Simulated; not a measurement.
# Changing one interface of TiC/SiC/NbC, part 3 of 7

What does a monolayer at the interface do to tunnelling in TiC/SiC/NbC? The lower electrode is TiC rock salt(111), the upper one NbC rock salt(111); the barrier is SiC wurtzite(0001) (whole bilayers). In the first transport cell, after relaxation, the nearest pair of electrode and barrier is Ti–C at 2.09 Å, along the normal, at the lower face and C–Si at 1.87 Å, along the normal, at the upper one. Added layers are forced onto the same net, whatever their own spacing. All share a net of side 3.076 Å, which strains the lower electrode by +0.5 %, the upper one by -3.3 % and the barrier by -0.4 %, against typed lattice constants near PBE's. The first steps treat the bulk electrodes alone.

PBE DFT, plane waves, PAW files (the session's first sound run).

So far. Step 4 (Relaxing the interfaces, 16 atoms): The largest force component on a free atom ends at 0.031 eV/Å. At one or more of this run's solves the program warned of density in the dipole ramp over its bound, where dipole, forces and levels can be off.

## Step 5: T(E) of the junction, inserted clean, atomic planes in the barrier 8

This step: PBE DFT, plane waves, PAW files; ballistic transmission by layer matching between semi-infinite leads.

System of this step: TiC/SiC/NbC. The cell holds 38 atoms: 8 Ti, 19 C, 4 Si and 7 Nb. Cell: a = 3.076 Å, b = 3.076 Å, c = 61.779 Å, α = 90.0°, β = 90.0°, γ = 120.0°. Regions: left electrode, 15 atoms (8 Ti and 7 C); barrier, 8 atoms (4 C and 4 Si); right electrode, 15 atoms (8 C and 7 Nb). Vacuum lies along c.

The relaxed core is set between ideal electrode layers (this cell holds 8 atomic planes between the electrodes; where that differs from the relaxed slab, whole periods were copied in or cut out without a new relaxation), which the solver continues as semi-infinite leads. A wide energy window on a coarse mesh (12×12) shows where the Fermi level lies against the barrier's bands; the projected density of states shows how far the metals' states reach in.

input.yaml

```yaml
crystal:
  lattice:
    - [3.076, 0.0, 0.0]
    - [-1.538, 2.663894142, 0.0]
    - [0.0, 0.0, 61.7786316029]
  atoms:
    - { symbol: Ti, position: [0.33333333, 0.66666667, 0.1133077865] }
    - { symbol: C, position: [0.66666667, 0.33333333, 0.1335095367] }
    - { symbol: Ti, position: [0.0, 0.0, 0.1537112868] }
    - { symbol: C, position: [0.33333333, 0.66666667, 0.173913037] }
    - { symbol: Ti, position: [0.66666667, 0.33333333, 0.1941147872] }
    - { symbol: C, position: [0.0, 0.0, 0.2143165374] }
    - { symbol: Ti, position: [0.33333333, 0.66666667, 0.2345182875] }
    - { symbol: C, position: [0.66666667, 0.33333333, 0.2547200377] }
    - { symbol: Ti, position: [0.0, 0.0, 0.2749217879] }
    - { symbol: C, position: [0.33333333, 0.66666667, 0.2951235381] }
    - { symbol: Ti, position: [0.66666667, 0.33333333, 0.3153252882] }
    - { symbol: C, position: [0.0, 0.0, 0.3355270384] }
    - { symbol: Ti, position: [0.33333333, 0.66666667, 0.3557287886] }
    - { symbol: C, position: [0.66666667, 0.33333333, 0.3759305388] }
    - { symbol: Ti, position: [0.0, 0.0, 0.3910718737] }
    - { symbol: C, position: [0.0, 0.0, 0.4249568196] }
    - { symbol: Si, position: [0.33333333, 0.66666667, 0.4347337524] }
    - { symbol: C, position: [0.33333333, 0.66666667, 0.4658797176] }
    - { symbol: Si, position: [0.0, 0.0, 0.4760320785] }
    - { symbol: C, position: [0.0, 0.0, 0.506913351] }
    - { symbol: Si, position: [0.33333333, 0.66666667, 0.5172813604] }
    - { symbol: C, position: [0.33333333, 0.66666667, 0.5481038471] }
    - { symbol: Si, position: [0.0, 0.0, 0.5585913203] }
    - { symbol: C, position: [0.0, 0.0, 0.588825586] }
    - { symbol: Nb, position: [0.33333333, 0.66666667, 0.6082108709] }
    - { symbol: C, position: [0.66666667, 0.33333333, 0.6296325126] }
    - { symbol: Nb, position: [0.0, 0.0, 0.6510541544] }
    - { symbol: C, position: [0.33333333, 0.66666667, 0.6724757961] }
    - { symbol: Nb, position: [0.66666667, 0.33333333, 0.6938974378] }
    - { symbol: C, position: [0.0, 0.0, 0.7153190796] }
    - { symbol: Nb, position: [0.33333333, 0.66666667, 0.7367407213] }
    - { symbol: C, position: [0.66666667, 0.33333333, 0.7581623631] }
    - { symbol: Nb, position: [0.0, 0.0, 0.7795840048] }
    - { symbol: C, position: [0.33333333, 0.66666667, 0.8010056465] }
    - { symbol: Nb, position: [0.66666667, 0.33333333, 0.8224272883] }
    - { symbol: C, position: [0.0, 0.0, 0.84384893] }
    - { symbol: Nb, position: [0.33333333, 0.66666667, 0.8652705718] }
    - { symbol: C, position: [0.66666667, 0.33333333, 0.8866922135] }
kpoints:
  mp_grid: { grid: [12, 12, 1] }
scf:
  occupations: { method: fermi_dirac, width: 0.1 }
  max_iter: 150
hamiltonian:
  xc: pbe
output:
  transmission:
    kmesh: [12, 12]
    e_range: [-3, 3]
    de: 0.1
    leads: [[6, 8], [30, 32]]
  dos: { projected: true, e_range: [-6, 5], de: 0.05 }
  write_potential: true
  write_density: true
  volumetric_format: npy
```

Started as:

```console
$ dft run input.yaml --threads 4 --pin off --max-ram 12288MiB --backend cpu --events-out ev --progress --plain --runs-dir out
```

Numbers of over 12 decimals in the logs are rounded to 6 here.

Log:

```text
[...]
Crystal: 38 atoms, lattice volume = 506.223 Å³
Basis set: ecut = 420 eV, 9855 PW (Γ)
Bands: 178, of which v1, the nominal top of the filled ones, is band 140 counted from 1 (139 counted from 0)
Symmetry: 6 space group operations
[...]
k-points: 19 of 144 (time reversal used)
[...]
SCF iter   1: F=—  HF=-59189.937516 eV  |F-HF|=—  |Δ(HF+E_count)|=         —  Δρ=2.45e-2  dr2=4.04e2  ethr=1.77e-3  ⟨swp⟩=7.4  Hψ=16014  notcnv=0  defer=12
[...]
SCF iter  13: F=-59188.483796 eV  HF=-59188.483796 eV  |F-HF|=5.62e-8  |Δ(HF+E_count)|=   7.14e-8  Δρ=1.96e-6  dr2=9.63e-8  ethr=3.58e-11  ⟨swp⟩=14.8  Hψ=11119  notcnv=0
SCF 1 converged in 13 iterations: F = -59188.483796 eV  dr2 = 9.63e-8
[...]
transmission: 111 of 1083 steps passed
transmission: 219 of 1083 steps passed
[...]
transmission: 1083 of 1083 steps passed
WARN: The output density's exchange-correlation potential varies sharply where the density is thin. Do not read a vacuum level from v_tot or v_xc, or from such a field of the output density. On a cell that repeats whose density bears no net charge and no dipole along the vacuum's axis use v_es (v_loc + v_h of the components); under efield.dipole_correction with no amplitude use v_es + v_field, which holds any externa [...]
SCF converged after 13 iterations
Free energy (F): -59188.483796 eV
[...]
Internal energy: -59188.010239 eV  (E = F + TS)
E sigma→0 (E₀):  -59188.247017 eV
Entropy (-TS):   -0.473557 eV (-12.462 meV/atom)
Fermi energy:    10.981286 eV
[...]
--- Band table (eV; the first three rows and the last of 19) ---
  k-point 0: bands = [... 136 lower, 10.9880, 11.1021, 11.1969, 11.1969, 11.2856, 11.2856, 11.4122, 11.4122, ... 34 higher]
  k-point 1: bands = [... 136 lower, 10.8165, 10.9631, 11.0534, 11.1758, 11.3298, 11.3745, 11.3918, 11.5738, ... 34 higher]
  k-point 2: bands = [... 136 lower, 10.6089, 10.6686, 10.7332, 10.7666, 10.9403, 11.2357, 11.2807, 11.2904, ... 34 higher]
  k-point 18: bands = [... 136 lower, 10.9191, 11.0615, 11.2926, 11.7602, 12.0740, 12.0773, 12.0773, 12.3231, ... 34 higher]
--- Transmission ---
  basis      : 73 plane waves across, 57 finite elements along
  points     : 19, standing for a mesh of 12 x 12
  energies   : 61 from -3.000000 to 3.000000 eV about the Fermi level, 0.100000 eV apart; the leads are filled to 0.000000 eV, and channels, transmission and decay are at 0.000000 eV
  crystal 0  : Ti1C1, at the sites [6, 8], period 2.4961 Å, over 17.47 Å; its Hamiltonian steps by up to 12.1 meV
    offset         : up to 0.0000 Å between an atom of the period and one for which it stands
    channels       : 2.708333e-1 a spin
    conductance    : none, the energies end too early or step too widely for 300 K: set another output.transmission.e_range or a lower de, or, where they end at an eighth of basis.ecutwfc, a higher one
    slowest decay  : 0.0253 /Å at (0.1667, 0.0000)
  crystal 1  : C1Nb1, at the sites [30, 32], period 2.6468 Å, over 18.53 Å; its Hamiltonian steps by up to 54.9 meV: too much for a lead, lay more layers or, if its atoms are ordered, name the step of that order
[...]
channels       : 1.250000e0 a spin
[...]
slowest decay  : 0.3710 /Å at (0.3333, 0.3333)
  junction   : crystal 0 to crystal 1, 16.89 to 45.65 Å
    transmission   : 2.524083e-4 a spin
[...]
```

The job ended after 3 min (4 threads of Arm Neoverse V2, shared host; peak memory 3.2 GiB).

Numbers from this step:

- free energy: -59188.4838 eV
- Fermi energy: 10.98 eV
- level to which the leads are filled: 0 eV from the Fermi level
- transmission at the Fermi level (a spin, zone mean): 2.52e-4
- channels of the lower lead: 0.2708
- channels of the upper lead: 1.25
- potential step in the lower lead: 12.1 meV
- potential step in the upper lead: 54.9 meV

One spin. The transmission, zone mean by energy, zero at the Fermi level:

```csv
energy (eV),"transmission, zone mean"
-3.00,0.0628
-2.90,0.175
-2.80,0.0593
-2.70,0.0850
-2.60,0.0734
-2.40,0.110
-2.20,0.0769
-2.10,0.0919
-2.00,0.0269
-1.80,0.0221
-1.60,0.0343
-1.50,0.119
-1.30,0.0634
-1.10,0.0593
-0.90,0.0121
-0.70,0.0188
-0.50,8.9e-4
-0.30,0.00176
-0.10,2.0e-4
0.00,2.5e-4
0.10,3.2e-4
0.30,7.4e-4
0.50,0.00475
0.70,0.0102
0.90,0.00188
1.10,6.6e-4
1.30,5.0e-4
1.60,8.1e-4
1.80,0.00139
2.00,0.00204
2.20,0.00254
2.40,0.00146
2.60,0.00857
2.80,0.00122
3.00,0.00484
```

One spin. Table of open channels, zone mean by energy, zero at the Fermi level:

```csv
energy (eV),lower lead,upper lead
-3.00,1.01,0.875
-2.70,1.35,0.833
-2.40,2.10,0.583
-2.10,1.98,0.542
-1.90,1.85,0.333
-1.60,1.48,0.368
-1.30,1.33,0.556
-1.00,0.958,0.688
-0.70,0.833,0.938
-0.40,0.5,0.972
-0.10,0.25,1.25
0.00,0.271,1.25
0.10,0.292,1.25
0.40,0.542,1.38
0.70,0.583,1.35
1.00,0.938,1.72
1.30,1.01,1.76
1.60,1.26,1.64
1.90,1.31,1.87
2.10,1.35,1.75
2.40,1.68,1.54
2.70,1.47,1.27
3.00,1.73,1.48
```

Transmission over k1 and k2. At 0.0000 eV from the Fermi level.

Ten even steps from '0' (0.00 × 1e-3) to '9' (3.03 × 1e-3):
```
010000100000
003000300000
000500500000
000000000000
000009900000
013509090531
000000990000
000000000000
000000500500
000000300030
000000100001
000000000000
```
Columns: k1 (b1) from -0.5 to 0.417; rows upwards: k2 (b2) from -0.5 to 0.417.

Open channels of the lower lead over k1 and k2. At 0.0000 eV from the Fermi level.

Ten even steps from '_' (0.00) to '@' (3.00):
```
__--________--__________
____--______--__________
______--____--__________
________________________
__________@@@@__________
__------__@@@@@@__------
____________@@@@________
________________________
____________--____--____
____________--______--__
____________--________--
________________________
```
Columns: k1 (b1) from -0.5 to 0.417; rows upwards: k2 (b2) from -0.5 to 0.417.

Open channels of the upper lead over k1 and k2. At 0.0000 eV from the Fermi level.

Values, 12 rows by 12 columns:
```
1.00 1.00 1.00 2.00 2.00 1.00 1.00 1.00 1.00 1.00 1.00 1.00
1.00 1.00 1.00 1.00 1.00 1.00 1.00 1.00 1.00 1.00 0.00 1.00
2.00 2.00 1.00 1.00 1.00 1.00 1.00 1.00 2.00 2.00 1.00 1.00
1.00 2.00 1.00 1.00 2.00 2.00 2.00 1.00 1.00 2.00 1.00 1.00
1.00 1.00 1.00 1.00 2.00 2.00 2.00 2.00 1.00 1.00 1.00 1.00
1.00 1.00 1.00 1.00 2.00 2.00 3.00 2.00 2.00 1.00 1.00 1.00
1.00 1.00 1.00 1.00 1.00 2.00 2.00 2.00 2.00 1.00 1.00 1.00
1.00 1.00 1.00 2.00 1.00 1.00 2.00 2.00 2.00 1.00 1.00 2.00
2.00 1.00 1.00 2.00 2.00 1.00 1.00 1.00 1.00 1.00 1.00 2.00
1.00 1.00 0.00 1.00 1.00 1.00 1.00 1.00 1.00 1.00 1.00 1.00
1.00 1.00 1.00 1.00 1.00 1.00 1.00 1.00 2.00 2.00 1.00 1.00
1.00 1.00 1.00 2.00 1.00 1.00 1.00 1.00 1.00 2.00 1.00 1.00
```
Columns: k1 (b1) from -0.5 to 0.417; rows upwards: k2 (b2) from -0.5 to 0.417.

Projected DOS an atom over height of the atomic layer and energy from the Fermi level. Layers: Ti C Ti C Ti C Ti C Ti C Ti C Ti C Ti C Si C Si C Si C Si C Nb C Nb C Nb C Nb C Nb C Nb C Nb C; projections on atoms miss part of the total, and the computed bands can run out at the top of the range; a column is the mean of 3 neighbouring layers, the last of those left over.

Values in states/eV, 22 rows by 13 columns, each cell a mean:
```
1.17 0.48 0.70 0.63 0.71 0.02 0.01 0.07 0.98 0.70 1.03 0.67 0.81
1.24 0.45 0.65 0.51 0.47 0.02 0.01 0.06 0.73 0.50 0.73 0.44 0.60
0.72 0.33 0.53 0.27 0.38 0.02 0.01 0.06 0.65 0.42 0.69 0.40 0.46
0.54 0.23 0.37 0.17 0.61 0.05 0.01 0.07 0.52 0.43 0.70 0.42 0.42
0.31 0.13 0.20 0.19 1.12 0.11 0.02 0.08 0.36 0.32 0.38 0.31 0.30
1.27 0.20 0.16 0.19 0.38 0.03 0.01 0.13 0.40 0.39 0.49 0.40 0.72
1.12 0.22 0.18 0.23 0.53 0.07 0.03 0.18 0.32 0.28 0.37 0.34 0.91
0.32 0.18 0.19 0.15 0.10 0.14 0.14 0.57 0.43 0.31 0.39 0.28 0.84
0.17 0.23 0.23 0.23 0.14 0.37 0.22 0.66 0.44 0.30 0.32 0.20 0.49
0.29 0.45 0.48 0.42 0.33 0.74 0.30 0.30 0.22 0.13 0.16 0.15 0.95
0.46 0.67 0.66 0.59 0.38 0.70 0.40 0.42 0.18 0.16 0.17 0.15 0.52
0.70 1.02 0.95 1.04 0.43 0.59 0.50 0.70 0.26 0.17 0.18 0.17 0.43
1.21 1.33 1.33 1.34 0.56 0.51 0.46 0.55 0.27 0.19 0.18 0.21 0.49
1.01 1.20 1.12 1.10 0.96 0.59 0.56 0.58 0.39 0.27 0.22 0.31 1.02
0.59 0.52 0.48 0.72 1.49 0.57 0.51 0.53 0.45 0.33 0.31 0.29 0.37
0.60 0.61 0.45 0.57 0.66 0.40 0.30 0.38 0.67 0.45 0.52 0.52 0.45
0.55 0.61 0.56 0.61 0.64 0.42 0.35 0.44 1.09 0.80 0.83 1.18 0.72
0.57 0.51 0.47 0.48 0.40 0.41 0.32 0.39 1.52 1.79 1.83 1.61 0.44
0.28 0.28 0.26 0.27 0.55 0.37 0.27 0.36 0.84 1.27 1.35 1.11 0.25
0.18 0.20 0.15 0.20 0.41 0.38 0.31 0.31 0.62 0.59 0.58 0.68 0.19
0.05 0.09 0.09 0.16 0.25 0.34 0.28 0.26 0.50 0.54 0.53 0.56 0.18
0.00 0.01 0.02 0.03 0.05 0.30 0.25 0.23 0.35 0.45 0.43 0.40 0.10
```
Columns: height of the atomic layer (Å) from 8.25 to 54.1 (not evenly spaced); rows upwards: energy from the Fermi level (eV) from -6 to 2.25.

At the Fermi level the transmission is 2.5e-4, as a zone mean for one spin on this coarse mesh. At the Fermi level the layers of this cell's barrier hold from 0.0069 to 0.15 states an eV and atom. In the worse lead the potential repeats within 55 meV, which the program flags as too much for a lead, so G carries that doubt.

## Step 6: Conductance on a fine mesh, inserted clean, atomic planes in the barrier 8

The conductance needs T(E) within ten thermal energies of the Fermi level, on steps under 1.5 kT, and a finer mesh (30×30), since the current can rest on few wavevectors.

input.yaml, as its differences from that of step 5:

```diff
@@ -53,9 +53,5 @@
   transmission:
-    kmesh: [12, 12]
-    e_range: [-3, 3]
-    de: 0.1
+    kmesh: [30, 30]
+    e_range: [-0.26, 0.27]
+    de: 0.0375
     leads: [[6, 8], [30, 32]]
-  dos: { projected: true, e_range: [-6, 5], de: 0.05 }
-  write_potential: true
-  write_density: true
-  volumetric_format: npy
```

Log:

```text
[...]
Crystal: 38 atoms, lattice volume = 506.223 Å³
Basis set: ecut = 420 eV, 9855 PW (Γ)
Bands: 178, of which v1, the nominal top of the filled ones, is band 140 counted from 1 (139 counted from 0)
Symmetry: 6 space group operations
[...]
k-points: 19 of 144 (time reversal used)
[...]
SCF iter   1: F=—  HF=-59189.937516 eV  |F-HF|=—  |Δ(HF+E_count)|=         —  Δρ=2.45e-2  dr2=4.04e2  ethr=1.77e-3  ⟨swp⟩=7.4  Hψ=16014  notcnv=0  defer=12
[...]
SCF iter  13: F=-59188.483796 eV  HF=-59188.483796 eV  |F-HF|=5.62e-8  |Δ(HF+E_count)|=   7.14e-8  Δρ=1.96e-6  dr2=9.63e-8  ethr=3.58e-11  ⟨swp⟩=14.8  Hψ=11119  notcnv=0
SCF 1 converged in 13 iterations: F = -59188.483796 eV  dr2 = 9.63e-8
[...]
transmission: 449 of 4459 steps passed
transmission: 898 of 4459 steps passed
[...]
transmission: 4459 of 4459 steps passed
SCF converged after 13 iterations
Free energy (F): -59188.483796 eV
[...]
Internal energy: -59188.010239 eV  (E = F + TS)
E sigma→0 (E₀):  -59188.247017 eV
Entropy (-TS):   -0.473557 eV (-12.462 meV/atom)
Fermi energy:    10.981286 eV
[...]
--- Band table (eV; the first three rows and the last of 19) ---
  k-point 0: bands = [... 136 lower, 10.9880, 11.1021, 11.1969, 11.1969, 11.2856, 11.2856, 11.4122, 11.4122, ... 34 higher]
  k-point 1: bands = [... 136 lower, 10.8165, 10.9631, 11.0534, 11.1758, 11.3298, 11.3745, 11.3918, 11.5738, ... 34 higher]
  k-point 2: bands = [... 136 lower, 10.6089, 10.6686, 10.7332, 10.7666, 10.9403, 11.2357, 11.2807, 11.2904, ... 34 higher]
  k-point 18: bands = [... 136 lower, 10.9191, 11.0615, 11.2926, 11.7602, 12.0740, 12.0773, 12.0773, 12.3231, ... 34 higher]
--- Transmission ---
  basis      : 73 plane waves across, 49 finite elements along
  points     : 91, standing for a mesh of 30 x 30
  filling    : by the input's occupations and mesh, since the crystals that have channels conduct as metals do. If one of these is a semiconductor, that mesh has misplaced its level
[...]
filled         : 43.0 meV under the level at which it is neutral
    channels       : 3.366667e-1 a spin
    conductance    : 3.2260e14 S/m² at 300 K; may be off by some 0.0 % by where its bands' edges are placed, 10.1 % from the k-mesh, 5.6 % from the distance to neutral
    slowest decay  : 0.0076 /Å at (0.4667, 0.0333)
[...]
filled         : 2.8 meV under the level at which it is neutral
    channels       : 1.120000e0 a spin
[...]
slowest decay  : 0.0574 /Å at (0.3667, 0.2667)
  junction   : crystal 0 to crystal 1, 16.89 to 45.65 Å
    transmission   : 2.631898e-4 a spin
    conductance    : 2.5312e11 S/m² at 300 K (2.3958e11 on every other point, 2.5375e11 on every other energy)
    error estimate : 0.2 % from the energy spacing and 0.2 % from band edges of the leads and from resonances (wavevectors taken as independent; lower de), 13.3 % from the k-mesh, 28.3 % from the steps of its leads' Hamiltonians or their offsets (lay more layers), 9.8 % from the distance to neutral
    resistance     : 3.9487e0 Ω µm² beyond half of each lead's own
```

Run time: 3 min. Hardware: 4 threads; peak memory 2.7 GiB; 11 min of CPU time.

Numbers from this step:

| Item | Value |
| --- | --- |
| transmission at the Fermi level (a spin, zone mean) | 2.63e-4 |
| channels of the lower lead | 0.3367 |
| channels of the upper lead | 1.12 |
| ballistic conductance of the lower lead | 3.23e14 S/m² |
| ballistic conductance of the upper lead | 1.08e15 S/m² |
| junction conductance | 2.53e11 S/m² |
| error estimates by source, in the log's order | 0.2, 0.2, 13.3, 28.3, 9.8 % |
| resistance-area product beyond the leads | 3.949 Ω um² |

One spin. The transmission, zone mean by energy, zero at the Fermi level:

```csv
energy (eV),"transmission, zone mean"
-0.260,8.3e-4
-0.223,2.7e-4
-0.185,2.3e-4
-0.147,2.3e-4
-0.110,2.3e-4
-0.072,2.3e-4
-0.035,2.4e-4
0.003,2.6e-4
0.040,2.9e-4
0.077,3.2e-4
0.115,3.3e-4
0.152,3.4e-4
0.190,3.7e-4
0.228,4.0e-4
0.265,4.7e-4
```

One spin. Table of open channels, zone mean by energy, zero at the Fermi level:

```csv
energy (eV),lower lead,upper lead
-0.260,0.36,1.07
-0.223,0.333,1.10
-0.185,0.36,1.10
-0.147,0.34,1.13
-0.110,0.327,1.14
-0.072,0.313,1.14
-0.035,0.307,1.12
0.003,0.337,1.12
0.040,0.36,1.19
0.077,0.36,1.21
0.115,0.387,1.21
0.152,0.407,1.23
0.190,0.42,1.25
0.228,0.4,1.25
0.265,0.44,1.28
```

Transmission over k1 and k2. At 0.0025 eV from the Fermi level.

Ten even steps from '0' (0.00 × 1e-3) to '9' (4.08 × 1e-3), each cell a mean:
```
000000000000000000000000000000
000100000000001100000000000000
000111100000002110000000000000
000012210000003220000000000000
000001332000003330000000000000
000000033200002330000000000000
000000001100000110000000000000
000000000000000000000000000000
000000000000376410000000000000
000011111000695773000111100000
000112333100393149200133321100
000011222100057548600012221100
000000000000003678400000000000
000000000000000012000000000000
000000000000000000000000000000
000000000000003210000232000000
000000000000003330000033300000
000000000000002230000002221000
000000000000001220000000121000
000000000000000110000000001100
000000000000000000000000000000
000000000000000000000000000000
```
Columns: k1 (b1) from -0.5 to 0.467; rows upwards: k2 (b2) from -0.5 to 0.467.

G = 2.5e11 S/m² (1/G = 3.95 Ω µm²). The largest error estimate is 28 %, from the leads' potential steps. In the worse lead the potential repeats within 55 meV, which the program flags as too much for a lead, so G carries that doubt. By hand, Landauer's formula with T at one energy: G = (e²/h) ΣT / A = 3.874e-5 S × 5.3e-4 / 8.194 Å² = 2.5e11 S/m², with T summed over both spins. The printed value averages T over the Fermi window and is 1.0 times this.

(Part 3 of 7 ends here.)

[Logs are printed without paths, hosts, clocks, repeated set-up lines and the standing remarks that a program may print on its own settings, such as how far it seeks lower states.]

[Hosts, paths, dates, database ids (printed as entryN), source tags and the programs' standing remarks are cut or masked in the printed files.]
